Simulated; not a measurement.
Entries from a set of simulations; values are calculated unless marked as measured.

```xyz
6
Lattice="3.419 0.000 0.000 -1.709 2.961 0.000 0.000 0.000 26.772" Properties=species:S:1:pos:R:3 subject="Simulated STM of 2H-VSeTe, 2 layers, 2H stacking" method="plane-wave DFT, PBE-D3(BJ), built-in PAW; Tersoff-Hamann images (and 3 further levels or steps)" program="unnamed code" settings_of_one_run="cutoff 420 eV, 24×24×1 k-mesh, Fermi-Dirac occupations, smearing width 0.05 eV, collinear spin, surface 2H-VSeTe, 2 layers, 2H stacking, biases (-1.2, -2, -2.8, 1.2, 2, 2.8) V, heights (3, 5) Å, starting moments -0.04 0.72 -0.02 0.05 -0.85 0.02 μB" cost="6 runs, 9 min in all on 4 threads of Arm Neoverse V2, shared host (the runs of this entry)" notes="The run is spin-polarised, with a total moment of -0.16 μB a cell (absolute 2.27). The program’s warnings: xc potential rough in thin density. Spin-orbit coupling is left out, which matters for the bands of elements this heavy." work_function="5.28 eV" filled_states_sample_bias_minus_1p2_v_setpoint_the_mean_density_at_3_a="corrugation 0.51 Å, highest over Se" filled_states_sample_bias_minus_1p2_v_setpoint_the_mean_density_at_5_a="corrugation 0.089 Å, highest over Se" filled_states_sample_bias_minus_2_v_setpoint_the_mean_density_at_3_a="corrugation 0.52 Å, highest over Se" filled_states_sample_bias_minus_2_v_setpoint_the_mean_density_at_5_a="corrugation 0.10 Å, highest over Se" filled_states_sample_bias_minus_2p8_v_setpoint_the_mean_density_at_3_a="corrugation 0.43 Å, highest over Se" filled_states_sample_bias_minus_2p8_v_setpoint_the_mean_density_at_5_a="corrugation 0.094 Å, highest over Se" empty_states_sample_bias_plus_1p2_v_setpoint_the_mean_density_at_3_a="corrugation 0.34 Å, highest over Se" empty_states_sample_bias_plus_1p2_v_setpoint_the_mean_density_at_5_a="corrugation 0.052 Å, highest over Se" empty_states_sample_bias_plus_2_v_setpoint_the_mean_density_at_3_a="corrugation 0.21 Å, highest over Se" empty_states_sample_bias_plus_2_v_setpoint_the_mean_density_at_5_a="corrugation 0.026 Å, highest over Se" empty_states_sample_bias_plus_2p8_v_setpoint_the_mean_density_at_3_a="corrugation 0.16 Å, highest over Se" empty_states_sample_bias_plus_2p8_v_setpoint_the_mean_density_at_5_a="corrugation 0.022 Å, highest over Se"
Te    0.000    1.974    8.500
V     0.000    0.000   10.342
Se    0.000    1.974   11.829
Te    0.000    0.000   14.928
V     0.000    1.974   16.771
Se    0.000    0.000   18.272
```

[Logs are printed without paths, hosts, clocks, repeated set-up lines and the standing remarks that a program may print on its own settings, such as how far it seeks lower states.]

[Hosts, paths, dates, database ids (printed as entryN), source tags and the programs' standing remarks are cut or masked in the printed files.]
